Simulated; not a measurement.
# Photoemission of amorphous SiO, part 4 of 8

Aim: make a small model of amorphous SiO and see how disorder spreads its core levels and valence spectrum.

DFT, PBE, plane-wave PAW, scalar-relativistic; PAW set soft_1.

So far. Step 4 (Dynamics at 1870 K): Beyond half the shortest lattice vector, 4.2 Å, g(r) counts periodic images.

### Step 5. Dynamics at 300 K

A short run with the thermostat set to 300 K, starting from rest and too brief to equilibrate, lets it settle further; the cutoff and mesh are cut down, since only a plausible structure is wanted.

Contents of input.yaml:

```yaml
crystal:
  lattice:
    - [8.4942445963, 0.0, 0.0]
    - [0.0, 8.4942445963, 0.0]
    - [0.0, 0.0, 8.4942445963]
  atoms:
    - { symbol: Si, position: [0.8821305168, 0.6457721942, 0.7551322211] }
    - { symbol: Si, position: [0.1753464561, 0.5275950864, 0.3579437253] }
    - { symbol: Si, position: [0.5114909227, 0.3859138069, 1.13113605] }
    - { symbol: Si, position: [0.4250514183, 1.1326788331, 0.6210923053] }
    - { symbol: Si, position: [0.391301289, 0.713879166, 1.0470091078] }
    - { symbol: Si, position: [0.3185561637, 0.6967572198, 0.6905813438] }
    - { symbol: Si, position: [0.5568185553, 0.8305302357, 0.5351198002] }
    - { symbol: Si, position: [0.4426956739, 0.6268444014, 0.421811041] }
    - { symbol: Si, position: [-0.1166364441, 0.0516147739, 1.0417054562] }
    - { symbol: Si, position: [-0.1352232141, 1.0442362446, 0.6658095725] }
    - { symbol: Si, position: [0.1997123229, 0.2785314802, 1.1108139936] }
    - { symbol: Si, position: [0.6812451053, 0.6786807954, 0.003144087] }
    - { symbol: Si, position: [0.1082701718, 0.3061040951, 0.7537354679] }
    - { symbol: Si, position: [0.6274263239, 0.3965830449, 0.4268311335] }
    - { symbol: Si, position: [0.040481799, 0.7184944454, 1.0740996688] }
    - { symbol: Si, position: [0.8155973336, 0.3615361645, 0.751965758] }
    - { symbol: Si, position: [0.6074151618, 1.190829007, 0.9180461191] }
    - { symbol: Si, position: [0.0580881706, 0.8448498799, 0.548739773] }
    - { symbol: O, position: [-0.2874098481, 0.1067940927, 1.0490064788] }
    - { symbol: O, position: [0.2252694455, 0.5061113964, 0.6447956855] }
    - { symbol: O, position: [0.9099612136, -0.122376106, 0.1049914974] }
    - { symbol: O, position: [0.4951412799, 1.2822877587, 0.5249324485] }
    - { symbol: O, position: [0.1668917646, 0.3764512792, 0.9416100265] }
    - { symbol: O, position: [0.4361877606, 0.6906051889, 0.8466714644] }
    - { symbol: O, position: [0.5356869661, 1.0737158022, 0.7859429675] }
    - { symbol: O, position: [0.9233564987, 1.0477869533, 0.838946736] }
    - { symbol: O, position: [1.0205925914, 0.1641891044, 0.1294883648] }
    - { symbol: O, position: [0.2333986761, 0.1860812591, 0.7055098502] }
    - { symbol: O, position: [0.8057685592, 0.2106678461, 0.61194014] }
    - { symbol: O, position: [-0.3225717117, 0.4844947251, 1.0296796212] }
    - { symbol: O, position: [0.2106514996, 0.8113194632, 0.0472488008] }
    - { symbol: O, position: [0.4097388174, 1.0017207033, 0.4887887558] }
    - { symbol: O, position: [0.2054271725, 0.8461976955, 0.6783536164] }
    - { symbol: O, position: [0.015212771, 0.6367308961, 0.9039195096] }
    - { symbol: O, position: [0.0214190409, 0.6085190562, 0.2439960526] }
    - { symbol: O, position: [0.3625525101, 0.5187109765, 0.0862994597] }
kpoints:
  mp_grid: { grid: [1, 1, 1] }
scf:
  occupations: { method: fermi_dirac, width: 0.1 }
  n_extra_bands: 24
hamiltonian:
  xc: pbe
  pseudopotentials: { kind: paw, paw: { folder: soft_1 } }
output:
  forces: true
basis:
  ecutwfc: 320
md:
  timestep: 1.5
  n_steps: 264
  ensemble: nvt_langevin
  temperature: 300
  seed: 1
```

On the command line:

```sh
$ dft run input.yaml --threads 8 --pin off --max-ram 23552MiB --backend cpu --events-out ev --progress --plain --runs-dir out
```

Numbers of over 12 decimals in the logs are rounded to 6 here.

The log of the run:

```text
[...]
Crystal: 36 atoms, lattice volume = 612.878 Å³
Basis set: ecut = 320 eV, 8025 PW (Γ), exchange–correlation on 100×100×100 points (8 copies of the dense FFT grid, shifted against one another)
Bands: 114, of which v1, the nominal top of the filled ones, is band 90 counted from 1 (89 counted from 0)
Symmetry: 1 space group operations
k-points: 1
[...]
SCF iter   1: F=—  HF=-21670.685686 eV  |F-HF|=—  |Δ(HF+E_count)|=         —  Δρ=6.63e-2  dr2=4.73e1  ethr=3.10e-3  ⟨swp⟩=9.0  Hψ=622  notcnv=0  defer=2
[...]
SCF iter  14: F=-21658.725376 eV  HF=-21658.725376 eV  |F-HF|=1.39e-8  |Δ(HF+E_count)|=   9.86e-8  Δρ=1.98e-6  dr2=3.50e-8  ethr=2.00e-11  ⟨swp⟩=5.0  Hψ=420  notcnv=0
SCF 1 converged in 14 iterations: F = -21658.725376 eV  dr2 = 3.50e-8
[...]
md step     0: t =     0.00 fs  T =     0.0 K  F+E_penalty+E_count = -21658.72537555 eV  E_kin = 0.000000 eV  (14 SCF iters)
[...]
SCF iter   7: F=-21658.882909 eV  HF=-21658.882909 eV  |F-HF|=1.41e-8  |Δ(HF+E_count)|=   3.81e-8  Δρ=2.26e-6  dr2=2.59e-8  ethr=2.00e-11  ⟨swp⟩=5.0  Hψ=374  notcnv=0
SCF 2 converged in 7 iterations: F = -21658.882909 eV  dr2 = 2.59e-8
md step     1: t =     1.50 fs  T =    43.4 K  F+E_penalty+E_count = -21658.88290900 eV  E_kin = 0.202074 eV  (7 SCF iters)
[...]
SCF iter   8: F=-21659.322909 eV  HF=-21659.322909 eV  |F-HF|=2.98e-9  |Δ(HF+E_count)|=   1.48e-8  Δρ=1.31e-6  dr2=8.71e-9  ethr=2.00e-11  ⟨swp⟩=4.0  Hψ=372  notcnv=0
SCF 3 converged in 8 iterations: F = -21659.322909 eV  dr2 = 8.71e-9
md step     2: t =     3.00 fs  T =   154.0 K  F+E_penalty+E_count = -21659.32290932 eV  E_kin = 0.716695 eV  (8 SCF iters)
[... from here on, the SCF cycles and remarks between the steps are left out ...]
md step     3: t =     4.50 fs  T =   290.5 K  F+E_penalty+E_count = -21659.94395732 eV  E_kin = 1.351659 eV  (8 SCF iters)
md step     4: t =     6.00 fs  T =   439.5 K  F+E_penalty+E_count = -21660.62165650 eV  E_kin = 2.045087 eV  (9 SCF iters)
md step     5: t =     7.50 fs  T =   599.5 K  F+E_penalty+E_count = -21661.25508002 eV  E_kin = 2.789489 eV  (6 SCF iters)
md step     6: t =     9.00 fs  T =   697.7 K  F+E_penalty+E_count = -21661.76489426 eV  E_kin = 3.246675 eV  (7 SCF iters)
md step     7: t =    10.50 fs  T =   768.5 K  F+E_penalty+E_count = -21662.11170945 eV  E_kin = 3.576265 eV  (6 SCF iters)
md step     8: t =    12.00 fs  T =   782.7 K  F+E_penalty+E_count = -21662.28601976 eV  E_kin = 3.642138 eV  (7 SCF iters)
md step     9: t =    13.50 fs  T =   766.5 K  F+E_penalty+E_count = -21662.30737839 eV  E_kin = 3.566690 eV  (6 SCF iters)
md step    10: t =    15.00 fs  T =   708.8 K  F+E_penalty+E_count = -21662.23452714 eV  E_kin = 3.298217 eV  (9 SCF iters)
md step    11: t =    16.50 fs  T =   700.0 K  F+E_penalty+E_count = -21662.13994220 eV  E_kin = 3.257303 eV  (6 SCF iters)
md step    12: t =    18.00 fs  T =   683.3 K  F+E_penalty+E_count = -21662.06837227 eV  E_kin = 3.179645 eV  (7 SCF iters)
md step    13: t =    19.50 fs  T =   637.7 K  F+E_penalty+E_count = -21662.06556363 eV  E_kin = 2.967629 eV  (6 SCF iters)
md step    14: t =    21.00 fs  T =   650.3 K  F+E_penalty+E_count = -21662.18271817 eV  E_kin = 3.025916 eV  (7 SCF iters)
md step    15: t =    22.50 fs  T =   717.7 K  F+E_penalty+E_count = -21662.42676724 eV  E_kin = 3.339896 eV  (6 SCF iters)
md step    16: t =    24.00 fs  T =   805.0 K  F+E_penalty+E_count = -21662.77787297 eV  E_kin = 3.745955 eV  (7 SCF iters)
md step    17: t =    25.50 fs  T =   873.8 K  F+E_penalty+E_count = -21663.19431910 eV  E_kin = 4.066240 eV  (6 SCF iters)
md step    18: t =    27.00 fs  T =   952.2 K  F+E_penalty+E_count = -21663.60119380 eV  E_kin = 4.430780 eV  (7 SCF iters)
md step    19: t =    28.50 fs  T =  1001.4 K  F+E_penalty+E_count = -21663.91104822 eV  E_kin = 4.659844 eV  (7 SCF iters)
md step    20: t =    30.00 fs  T =   999.3 K  F+E_penalty+E_count = -21664.05449236 eV  E_kin = 4.649918 eV  (10 SCF iters)
md step    21: t =    31.50 fs  T =   964.2 K  F+E_penalty+E_count = -21663.99814518 eV  E_kin = 4.486766 eV  (7 SCF iters)
md step    22: t =    33.00 fs  T =   919.9 K  F+E_penalty+E_count = -21663.77700673 eV  E_kin = 4.280597 eV  (7 SCF iters)
md step    23: t =    34.50 fs  T =   873.3 K  F+E_penalty+E_count = -21663.51711021 eV  E_kin = 4.063951 eV  (7 SCF iters)
md step    24: t =    36.00 fs  T =   830.4 K  F+E_penalty+E_count = -21663.36560983 eV  E_kin = 3.864023 eV  (7 SCF iters)
md step    25: t =    37.50 fs  T =   857.0 K  F+E_penalty+E_count = -21663.42239657 eV  E_kin = 3.987972 eV  (7 SCF iters)
md step    26: t =    39.00 fs  T =   887.2 K  F+E_penalty+E_count = -21663.65526770 eV  E_kin = 4.128368 eV  (6 SCF iters)
md step    27: t =    40.50 fs  T =   944.6 K  F+E_penalty+E_count = -21663.93708778 eV  E_kin = 4.395422 eV  (7 SCF iters)
md step    28: t =    42.00 fs  T =   988.9 K  F+E_penalty+E_count = -21664.15048664 eV  E_kin = 4.601491 eV  (6 SCF iters)
md step    29: t =    43.50 fs  T =  1002.7 K  F+E_penalty+E_count = -21664.24213732 eV  E_kin = 4.666152 eV  (6 SCF iters)
md step    30: t =    45.00 fs  T =   954.1 K  F+E_penalty+E_count = -21664.21446269 eV  E_kin = 4.439851 eV  (9 SCF iters)
md step    31: t =    46.50 fs  T =   931.3 K  F+E_penalty+E_count = -21664.10854044 eV  E_kin = 4.333449 eV  (7 SCF iters)
md step    32: t =    48.00 fs  T =   904.2 K  F+E_penalty+E_count = -21663.97848584 eV  E_kin = 4.207500 eV  (6 SCF iters)
md step    33: t =    49.50 fs  T =   872.4 K  F+E_penalty+E_count = -21663.87813537 eV  E_kin = 4.059527 eV  (7 SCF iters)
md step    34: t =    51.00 fs  T =   870.4 K  F+E_penalty+E_count = -21663.84261849 eV  E_kin = 4.050457 eV  (7 SCF iters)
md step    35: t =    52.50 fs  T =   846.4 K  F+E_penalty+E_count = -21663.88278919 eV  E_kin = 3.938709 eV  (6 SCF iters)
md step    36: t =    54.00 fs  T =   861.1 K  F+E_penalty+E_count = -21663.98774618 eV  E_kin = 4.007089 eV  (7 SCF iters)
md step    37: t =    55.50 fs  T =   847.9 K  F+E_penalty+E_count = -21664.12823000 eV  E_kin = 3.945589 eV  (7 SCF iters)
md step    38: t =    57.00 fs  T =   825.6 K  F+E_penalty+E_count = -21664.29302779 eV  E_kin = 3.841682 eV  (7 SCF iters)
md step    39: t =    58.50 fs  T =   856.9 K  F+E_penalty+E_count = -21664.46859973 eV  E_kin = 3.987461 eV  (7 SCF iters)
[...]
md step    62: t =    93.00 fs  T =   630.8 K  F+E_penalty+E_count = -21665.10177170 eV  E_kin = 2.935399 eV  (7 SCF iters)
md step    63: t =    94.50 fs  T =   646.1 K  F+E_penalty+E_count = -21665.06344544 eV  E_kin = 3.006351 eV  (7 SCF iters)
md step    64: t =    96.00 fs  T =   638.4 K  F+E_penalty+E_count = -21665.01623769 eV  E_kin = 2.970506 eV  (7 SCF iters)
md step    65: t =    97.50 fs  T =   613.5 K  F+E_penalty+E_count = -21664.94967732 eV  E_kin = 2.854840 eV  (7 SCF iters)
md step    66: t =    99.00 fs  T =   588.7 K  F+E_penalty+E_count = -21664.86722675 eV  E_kin = 2.739523 eV  (7 SCF iters)
md step    67: t =   100.50 fs  T =   546.8 K  F+E_penalty+E_count = -21664.77435441 eV  E_kin = 2.544396 eV  (7 SCF iters)
md step    68: t =   102.00 fs  T =   534.5 K  F+E_penalty+E_count = -21664.69807171 eV  E_kin = 2.487441 eV  (7 SCF iters)
md step    69: t =   103.50 fs  T =   515.0 K  F+E_penalty+E_count = -21664.68554624 eV  E_kin = 2.396270 eV  (7 SCF iters)
md step    70: t =   105.00 fs  T =   523.8 K  F+E_penalty+E_count = -21664.77064019 eV  E_kin = 2.437367 eV  (10 SCF iters)
md step    71: t =   106.50 fs  T =   552.3 K  F+E_penalty+E_count = -21664.94583341 eV  E_kin = 2.569881 eV  (7 SCF iters)
md step    72: t =   108.00 fs  T =   582.9 K  F+E_penalty+E_count = -21665.16692524 eV  E_kin = 2.712261 eV  (7 SCF iters)
md step    73: t =   109.50 fs  T =   617.2 K  F+E_penalty+E_count = -21665.39577507 eV  E_kin = 2.872032 eV  (7 SCF iters)
SCF iter   1: F=—  HF=-21665.582653 eV  |F-HF|=—  |Δ(HF+E_count)|=         —  Δρ=3.28e-4  dr2=3.88e-4  ethr=1.05e-6  ⟨swp⟩=3.0  Hψ=316  notcnv=0  defer=6
[...]
SCF iter   7: F=-21665.581909 eV  HF=-21665.581909 eV  |F-HF|=6.24e-9  |Δ(HF+E_count)|=   3.58e-9  Δρ=1.21e-6  dr2=9.27e-9  ethr=2.00e-11  ⟨swp⟩=5.0  Hψ=427  notcnv=0
SCF 75 converged in 7 iterations: F = -21665.581909 eV  dr2 = 9.27e-9
md step    74: t =   111.00 fs  T =   652.1 K  F+E_penalty+E_count = -21
```

It took 2.5 min on 8 threads of Arm Neoverse V2, shared host; peak memory 0.53 GiB.

Rows from the run:

| time (fs) | T (K) | potential (meV/atom) |
| --- | --- | --- |
| 0.0 | 0 | 0.0 |
| 27.0 | 952 | -135.4 |
| 52.5 | 846 | -143.3 |
| 79.5 | 691 | -162.7 |
| 105.0 | 524 | -167.9 |
| 132.0 | 539 | -183.3 |
| 159.0 | 594 | -213.6 |
| 184.5 | 554 | -223.0 |
| 211.5 | 546 | -236.8 |
| 237.0 | 501 | -248.8 |
| 264.0 | 603 | -271.6 |
| 291.0 | 506 | -271.9 |
| 316.5 | 466 | -287.5 |
| 343.5 | 424 | -295.2 |
| 369.0 | 427 | -300.2 |
| 396.0 | 385 | -300.8 |

Mean square displacement at the end: Si 0.80 Å², O 0.60 Å².

Positions (Å) and forces (eV/Å) at 396.0 fs:

```xyz
36
Lattice="8.494 0.000 0.000 0.000 8.494 0.000 0.000 0.000 8.494" Properties=species:S:1:pos:R:3:forces:R:3 pbc="T T T"
Si    7.077    5.217    6.381   -0.427    0.001    1.758
Si   -0.898    4.640    3.597    0.114   -0.595   -0.757
Si    4.945    3.538    9.576   -0.846    0.777   -0.884
Si    3.880   10.343    5.292   -0.268   -1.276    1.224
Si    3.224    5.814    9.428   -0.289    0.191    0.022
Si    2.729    5.643    5.246   -0.800    0.435    0.559
Si    5.011    7.509    4.818   -1.706    0.843    0.200
Si    3.996    6.023    3.229   -0.015    0.279    0.384
Si   -0.962   -0.070    8.774   -1.330    0.285    0.048
Si   -1.281    8.327    5.647    0.025    0.305    0.536
Si    1.392    1.922    9.596    0.572    0.084    0.505
Si    5.039    6.052   -0.787   -0.251    0.659   -0.253
Si    1.403    2.991    6.536    0.690   -0.049    0.494
Si    5.223    4.105    3.410    1.178   -0.158   -0.311
Si    0.063    5.696    9.231   -0.961   -0.506    0.733
Si    7.464    2.775    6.184    0.637   -0.202    0.246
Si    5.677   10.383    7.964    0.544    0.334    0.369
Si   -0.332    6.467    4.834    1.732   -0.170   -1.013
O    -2.582    0.418    8.758    1.158    0.622    0.121
O     2.268    4.474    6.325   -0.331   -0.888   -0.062
O     7.507   -1.504    1.004    1.011   -1.711    0.352
O     4.494   11.449    4.349    0.893    1.422   -0.413
O     1.806    2.308    8.038   -0.690    0.593   -0.800
O     3.936    6.448    6.213    0.576    0.165   -0.584
O     4.664   10.060    6.738   -0.973    0.533   -0.601
O     7.883    8.280    7.204    0.070    0.204   -1.451
O     8.624    0.831    1.059   -0.329    0.421   -0.181
O     2.294    2.067    5.488   -0.512   -0.022   -0.015
O     7.294    1.434    5.109   -0.170    0.155    0.144
O    -2.855    4.725    8.512   -0.342   -1.302    1.081
O     1.630    6.253    0.781   -0.861   -0.450   -0.243
O     4.082    8.940    4.552    0.860   -2.551   -0.350
O     1.358    6.509    4.999   -0.058    0.371   -0.229
O    -0.373    5.045    7.770    0.593    0.330    0.107
O    -0.209    4.552    1.999   -0.158    1.178   -0.652
O     3.318    4.143    1.008    0.667   -0.309   -0.083
```

The pair distribution g(r) has structure finer than the step of the table below, so its rows give means over 0.25 Å, whole bins alone (the curve runs from 0.0372 to 5.91 Å). Peaks (Å: height): Si–Si 2.267: 2.36, 2.416: 3.38, 3.233: 3.10, 3.828: 1.62, 4.274: 1.69, 5.240: 1.94, 5.834: 1.59; Si–O 1.672: 13.9, 3.382: 1.79; O–O 2.639: 5.82, 3.307: 1.53, 3.679: 1.42, 4.571: 1.87, 5.017: 1.95.

From the last frames. Table of pair distribution g(r) by r; means over each step:

| r (Å) | Si–Si | Si–O | O–O |
| --- | --- | --- | --- |
| 1.25 | 0 | 0 | 0 |
| 1.50 | 0 | 1.88 | 0 |
| 1.75 | 0 | 5.70 | 0 |
| 2.00 | 0.00853 | 0.254 | 0 |
| 2.25 | 1.31 | 0 | 0 |
| 2.50 | 1.86 | 0.0354 | 1.95 |
| 2.75 | 0.427 | 0.208 | 3.16 |
| 3.00 | 0.980 | 0.642 | 0.490 |
| 3.25 | 1.65 | 1.34 | 0.919 |
| 3.50 | 0.628 | 1.45 | 0.759 |
| 3.75 | 0.809 | 1.00 | 0.927 |
| 4.00 | 0.928 | 1.02 | 0.695 |
| 4.25 | 1.23 | 1.18 | 0.570 |
| 4.50 | 1.12 | 1.08 | 1.06 |
| 4.75 | 0.981 | 0.967 | 1.07 |
| 5.00 | 1.02 | 0.859 | 1.38 |
| 5.25 | 1.13 | 0.910 | 1.05 |
| 5.50 | 0.774 | 1.16 | 0.763 |
| 5.75 | 1.17 | 1.11 | 0.665 |

Beyond half the shortest lattice vector, 4.2 Å, g(r) counts periodic images.

This step gave:

```yaml
free_energy: -21669.5525 eV
energy_at_zero_smearing: -21669.5491 eV
smearing_term_ts: 0.006831 eV
fermi_energy: 4.696 eV
gap_by_band_count: 1.204 eV
```

(Continued in part 5 of 8.)

[Logs are printed without paths, hosts, clocks, repeated set-up lines and the standing remarks that a program may print on its own settings, such as how far it seeks lower states.]

[Hosts, paths, dates, database ids (printed as entryN), source tags and the programs' standing remarks are cut or masked in the printed files.]

[Maps of the electrostatic potential energy from the program leave out the sawtooth potential of an applied field or a dipole correction, so their vacuum need not be flat; work functions include it.]
